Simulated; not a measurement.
# AgCl(001) slab, 2 layers: following an unstable mode, part 3 of 3

Aim: this structure of AgCl(001) slab, 2 layers is to be tested for unstable modes, and one is followed downhill.

DFT LDA, scalar-relativistic, plane waves, PAW; PAW set soft_1.

So far. Step 5 (Energy along the mode, all amplitudes (two of the runs …): The lowest of the steps tried is at 0.32 Å, 7.26 meV/atom below the parent; the bottom of the well need not coincide with a step. Step 7 (The new phase in its own primitive cell): The largest force component left is 0.24 meV/Å, within the tolerances set.

### Step 8. Modes of the new phase, k-mesh 6×4×1

A relaxed structure may still be a saddle point, so its zone-centre modes are computed. The response to a homogeneous field gives the Born charges and the dielectric tensor.

input.yaml

```yaml
crystal:
  lattice:
    - [2.6835720049, 2.6835720049, 0.0]
    - [-5.0661185101, 5.0661185101, 0.0]
    - [0.0, 0.0, 31.138867113]
  atoms:
    - { symbol: Ag, position: [0.1062431911, 0.0234690764, 0.2290836681] }
    - { symbol: Ag, position: [-0.1062431911, 0.5234690764, 0.2290836681] }
    - { symbol: Ag, position: [0.6062431911, 0.2265309236, 0.2775179351] }
    - { symbol: Ag, position: [0.3937568089, 0.7265309236, 0.2775179351] }
    - { symbol: Cl, position: [0.3606572369, 0.3113772733, 0.1991807103] }
    - { symbol: Cl, position: [0.6393427631, 0.8113772733, 0.1991807103] }
    - { symbol: Cl, position: [0.1393427631, 0.4386227267, 0.3074208929] }
    - { symbol: Cl, position: [-0.1393427631, -0.0613772733, 0.3074208929] }
  periodic: [true, true, false]
kpoints:
  mp_grid: { grid: [6, 4, 1] }
hamiltonian:
  xc: lda
  pseudopotentials: { kind: paw, paw: { folder: soft_1 }, xc_functional: pbe }
scf:
  occupations: { method: fixed }
output:
  eigenvalues: true
phonons:
  method: dfpt
  dielectric: true
```

The run is started by

```bash
> dft run input.yaml --threads 8 --pin off --max-ram 16384MiB --backend cpu --events-out ev --progress --plain --runs-dir out
```

Numbers of over 12 decimals in the logs are rounded to 6 here.

Output:

```text
Warning: phonons.dielectric: true without phonons.rigid_motions: the static dielectric tensor ε⁰ will be withheld (ε∞, Z* and the rows of modes are given); for a crystal or a slab, whose only rigid motions are the translations, set phonons.rigid_motions: translations
[...]
Crystal: 8 atoms, lattice volume = 846.684 Å³
Basis set: ecut = 420 eV, 16599 PW (Γ), exchange–correlation on 54×96×432 points (8 copies of the dense FFT grid, shifted against one another)
Bands: 63, of which v1, the nominal top of the filled ones, is band 52 counted from 1 (51 counted from 0)
Symmetry: 4 space group operations
k-points: 14 of 24 (irreducible under 1 space group operation, time reversal used)
[...]
SCF iter   1: F=—  HF=-34012.761027 eV  |F-HF|=—  |Δ(HF+E_count)|=         —  Δρ=1.84e-2  dr2=4.54e0  ethr=3.10e-3  ⟨swp⟩=8.6  Hψ=4218  notcnv=0  defer=125
[...]
SCF iter  11: F=-34011.476307 eV  HF=-34011.476307 eV  |F-HF|=5.82e-11  |Δ(HF+E_count)|=  2.91e-10  Δρ=1.84e-8  dr2=3.24e-12  ethr=1.00e-12  ⟨swp⟩=37.5  Hψ=10239  notcnv=0
SCF 1 converged in 11 iterations: F = -34011.476307 eV  dr2 = 3.24e-12
[...]
NSCF: frozen V_eff on 12 k-points
[...]
DFPT response loops at Γ: preconditioner auto → none (the input reference at scf.mixing.eps_inf says where Resta's filter doesn't serve); β = 0.50; Broyden in place of MSR1
── the response to a field inside a basis, on 6×4×1 k-points: an SCF that follows is theirs, and a resumed run solves both again ──
Bands: 53, of which v1, the nominal top of the filled ones, is band 52 counted from 1 (51 counted from 0)
k-points: 6 of 24 (irreducible under 2 space group operations, time reversal used)
[...]
Eigensolver: Dense (6 Hₖ)
SCF iter   1: F=—  HF=-34011.246789 eV  |F-HF|=—  |Δ(HF+E_count)|=         —  Δρ=4.69e-4  dr2=6.91e-4  ethr=1.00e-1
[...]
SCF iter   5: F=-34011.246526 eV  HF=-34011.246526 eV  |F-HF|=2.63e-8  |Δ(HF+E_count)|=   1.48e-7  Δρ=2.67e-6  dr2=7.61e-8  ethr=1.18e-9
SCF 1 converged in 5 iterations: F = -34011.246526 eV  dr2 = 7.61e-8
[...]
SCF converged after 11 iterations
Free energy (F): -34011.476307 eV
[...]
Internal energy: -34011.476307 eV  (E = F + TS)
E sigma→0 (E₀):  -34011.476307 eV
Fermi energy:    -6.646004 eV
[...]
--- Band table (eV; the first three rows and the last of 14) ---
  k-point 0: bands = [... 48 lower, -7.2460, -6.9909, -6.9743, -6.6460, -4.9781, -3.0654, -2.9514, -2.7055, ... 7 higher]
  k-point 1: bands = [... 48 lower, -7.3379, -7.1909, -6.9868, -6.7553, -4.6657, -3.5460, -2.4802, -1.9895, ... 7 higher]
  k-point 2: bands = [... 48 lower, -7.3937, -7.3937, -6.8850, -6.8850, -4.0867, -4.0867, -1.5645, -1.5645, ... 7 higher]
  k-point 13: bands = [... 48 lower, -7.4314, -7.4314, -6.8196, -6.8196, -2.7991, -2.7991, -2.6056, -2.6056, ... 7 higher]
  ° read free of the cell's end (the report's vacuum.weakly_bound_levels)
[...]
ASR residual: 2.764e-5 → 0.000e0 eV/Å²; symmetrization residual: 1.217e-5 eV/Å²
[...]
ASR residual per site (eV/Å²): 2.74e-5 2.74e-5 2.76e-5 2.76e-5 8.84e-6 8.84e-6 8.87e-6 8.87e-6
  Γ frequencies (cm⁻¹): 0.00 0.00 0.00 24.31 37.35 51.55 71.58 76.18 76.81 78.48 82.27 90.87 129.85 133.75 139.75 141.41 168.61 186.55 196.96 204.13 209.64 214.37 241.52 245.65
  ε∞ (high-frequency dielectric tensor):
        1.854356    -0.014389     0.002941
       -0.014389     1.854356    -0.002941
        0.002941    -0.002941     1.148866
  α∞ (the layer's polarisability for a field applied outside it; Å, Gaussian; ε∞ is over the cell's 31.139 Å):
        2.117053    -0.035656     0.007288
       -0.035656     2.117053    -0.007288
        0.007288    -0.007288     0.368884
  ε⁰ (static dielectric tensor): not given — the deck does not say what the cell's rigid motions are, and on a molecule in a box or a wire the rigid rotations would enter the sum over the modes at Γ. For a crystal or a slab, whose only rigid motions are the translations, set phonons.rigid_motions: translations.
  Born effective charges Z* (e; rows j = field, columns β = displacement):
    site 0:
         1.11244    0.02631   -0.11520
        -0.05807    1.37383   -0.15379
        -0.00668   -0.02563    0.20779
    site 1:
         1.37383   -0.05807    0.15379
         0.02631    1.11244    0.11520
         0.02563    0.00668    0.20779
    site 2:
         1.37383   -0.05807    0.15379
         0.02631    1.11244    0.11520
         0.02563    0.00668    0.20779
    site 3:
         1.11244    0.02631   -0.11520
        -0.05807    1.37383   -0.15379
        -0.00668   -0.02563    0.20779
    site 4:
        -1.18958    0.09328   -0.11645
        -0.06152   -1.29669   -0.07786
        -0.00616    0.01278   -0.20779
    site 5:
        -1.29669   -0.06152    0.07786
         0.09328   -1.18958    0.11645
        -0.01278    0.00616   -0.20779
    site 6:
        -1.18958    0.09328   -0.11645
        -0.06152   -1.29669   -0.07786
        -0.00616    0.01278   -0.20779
    site 7:
        -1.29669   -0.06152    0.07786
         0.09328   -1.18958    0.11645
        -0.01278    0.00616   -0.20779
  Z* charge neutrality: 9.295e-3 e pre-enforcement
  solved inside a basis spanned on kpoints, on 6×4×1 k-points, its susceptibility summed on 10×6×1: ε∞ is read to err by 3.8e-3, Z* by 2.4e-2 e (field_mesh: kpoints solves on kpoints); Z* is corrected for what the basis lacks
  optical modes at Γ without the LO–TO term, one row a degenerate level:
      ω (cm⁻¹)  modes    IR ((D/Å)²/amu)
         24.31      1             0.0000
         37.35      1             0.2798
         51.55      1             0.0000
         71.58      1             0.2666
         76.18      1             0.0135
         76.81      1             0.0000
         78.48      1             0.0000
         82.27      1             0.0000
         90.87      1             0.0000
        129.85      1             1.7154
        133.75      1             0.0000
        139.75      1             3.6019
        141.41      1             0.0000
        168.61      1             0.3188
        186.55      1             1.0851
        196.96      1             0.0000
        204.13      1             0.0000
        209.64      1             0.0000
        214.37      1             3.3860
        241.52      1             0.0000
        245.65      1             0.3362
```

Elapsed: 6.4 min, on 8 threads of Arm Neoverse V1, shared host; peak memory 8 GiB.

Numbers from this step:

```yaml
sum_rule_residual_before_enforcement: 2.76e-5 eV/Å²
miss_of_the_charge_sum_rule: 0.009295 e
estimated_error_of_the_dielectric_tensor: 0.003777
estimated_error_of_the_born_charges: 0.02370 e
point_group: 2/m
highest_optical_mode_at_the_zone_centre_no_lo_to_term: 245.7 cm⁻¹
lowest_optical_zone_centre_mode: 24.31 cm⁻¹
largest_born_charge_third_of_the_trace: -0.8980 e
```

Without the LO-TO term. Patterns of degenerate modes are one choice out of their space. The modes at Γ (shares of kinetic energy by element, %):

| mode | frequency (cm⁻¹) | symmetry | Ag % | Cl % |
| --- | --- | --- | --- | --- |
| 1 | 0.0 | acoustic | 75 | 25 |
| 2 | 0.0 | acoustic | 75 | 25 |
| 3 | 0.0 | acoustic | 75 | 25 |
| 4 | 24.3 | Bg | 96 | 4 |
| 5 | 37.4 | Au | 90 | 10 |
| 6 | 51.5 | Ag | 76 | 24 |
| 7 | 71.6 | Bu | 77 | 23 |
| 8 | 76.2 | Au | 62 | 38 |
| 9 | 76.8 | Bg | 57 | 43 |
| 10 | 78.5 | Ag | 80 | 20 |
| 11 | 82.3 | Bg | 69 | 31 |
| 12 | 90.9 | Ag | 96 | 4 |
| 13 | 129.8 | Bu | 16 | 84 |
| 14 | 133.8 | Bg | 41 | 59 |
| 15 | 139.8 | Au | 28 | 72 |
| 16 | 141.4 | Ag | 11 | 89 |
| 17 | 168.6 | Bu | 19 | 81 |
| 18 | 186.6 | Au | 37 | 63 |
| 19 | 197.0 | Ag | 2 | 98 |
| 20 | 204.1 | Ag | 36 | 64 |
| 21 | 209.6 | Bg | 10 | 90 |
| 22 | 214.4 | Bu | 37 | 63 |
| 23 | 241.5 | Bg | 27 | 73 |
| 24 | 245.7 | Au | 9 | 91 |

Displacements in mode 4 (24.3 cm⁻¹), the largest set to 1:
```
Ag1 -0.38  0.30  1.00
Ag2  0.30 -0.38 -1.00
Ag3 -0.30  0.38  1.00
Ag4  0.38 -0.30 -1.00
Cl5  0.27 -0.13 -0.22
Cl6 -0.13  0.27  0.22
Cl7 -0.27  0.13  0.22
Cl8  0.13 -0.27 -0.22
```

Displacements in mode 9 (76.8 cm⁻¹), the largest set to 1:
```
Ag1  0.60  0.71 -0.04
Ag2  0.71  0.60  0.04
Ag3 -0.71 -0.60 -0.04
Ag4 -0.60 -0.71  0.04
Cl5  1.00  1.00 -0.07
Cl6  1.00  1.00  0.07
Cl7 -1.00 -1.00  0.07
Cl8 -1.00 -1.00 -0.07
```

High-frequency dielectric tensor, averaged over the cell of height 31.1 Å or as lengthened by the program, vacuum included. Tensor:

|  | x | y | z |
| --- | --- | --- | --- |
| x | 1.854 | -0.014 | 0.003 |
| y | -0.014 | 1.854 | -0.003 |
| z | 0.003 | -0.003 | 1.149 |

Born charge (rows field, columns displacement) (e), principal values of the symmetric part by kind of site:

```
atom  atoms with these values    low  middle   high   mean
 Ag1                        4   0.20    1.12   1.38   0.90
 Cl5                        4  -1.30   -1.19  -0.20  -0.90
```

In full for Cl5:

```
-1.19  0.09 -0.12
-0.06 -1.30 -0.08
-0.01  0.01 -0.21
```

Transverse modes. Lines of the infrared spectrum (strongest = 100):

```
position (cm⁻¹)  relative intensity
             24                 0.0
             37                 7.8
             52                 0.0
             72                 7.4
             76                 0.4
             77                 0.0
             78                 0.0
             82                 0.0
             91                 0.0
            130                  48
            134                 0.0
            140                 100
            141                 0.0
            169                 8.9
            186                  30
            197                 0.0
            204                 0.0
            210                 0.0
            214                  94
            242                 0.0
            246                 9.3
```

Before it was imposed, the acoustic sum rule was missed by 2.8e-5 eV/Å² and the charge sum rule by 0.0093 e. Small misses are needed for a sound result but don't prove that mesh and cutoff are converged. The lowest optical mode is real, 24.3 cm⁻¹.

### Step 9. Summary of results

```yaml
unstable_mode_of_the_parent: q = (0, -0.5, 0), 73i cm⁻¹
depth_at_the_lowest_point_sampled: 7.26 meV/atom
largest_atomic_shift_at_that_point: 0.32 Å
space_group_reached_within_0p01_a: P2_1/c
energy_gained_over_the_parent_first_relaxation_on_the_mesh_of_the_frozen_mode: 36.8 meV/atom
area_per_atom_phase_reached: 3.40 Å²
gap_on_the_k_mesh_phase_reached: 1.67 eV
lowest_optical_zone_centre_mode_phase_reached: 24.3 cm⁻¹
highest_optical_mode_at_the_zone_centre_no_lo_to_term_phase_reached: 246 cm⁻¹
```

What this shows: Along this mode the structure falls into P2_1/c, 36.8 meV/atom below the parent. At the parent's cell the well is 7.262 meV/atom deep on the steps tried, with its lowest point at a shift of 0.32 Å. Relaxing atoms and cell changes the gain by +29.51 meV/atom against the lowest step (energies at zero smearing). Most of the total comes from this relaxation. The new phase has no imaginary mode at the zone centre of its cell; other wavevectors were not checked. Of the 3 patterns followed to their end from this parent, this one reaches the lowest energy. Each path keeps the symmetry of its pattern, so a lower phase may lie along a pattern not tried. In a sheet or slab the interpolated bending branch near Γ is rough, since the rotational sum rule isn't imposed. The interpolation holds no dipole term, so the longitudinal optical branches lack the steep rise from Γ that a polar sheet shows. Dielectric tensors refer to the cell with its vacuum. The PAW files were made for PBE and serve the other functionals too. The starting cell was built on a prototype and not taken from a measurement.

[Logs are printed without paths, hosts, clocks, repeated set-up lines and the standing remarks that a program may print on its own settings, such as how far it seeks lower states.]

[Hosts, paths, dates, database ids (printed as entryN), source tags and the programs' standing remarks are cut or masked in the printed files.]
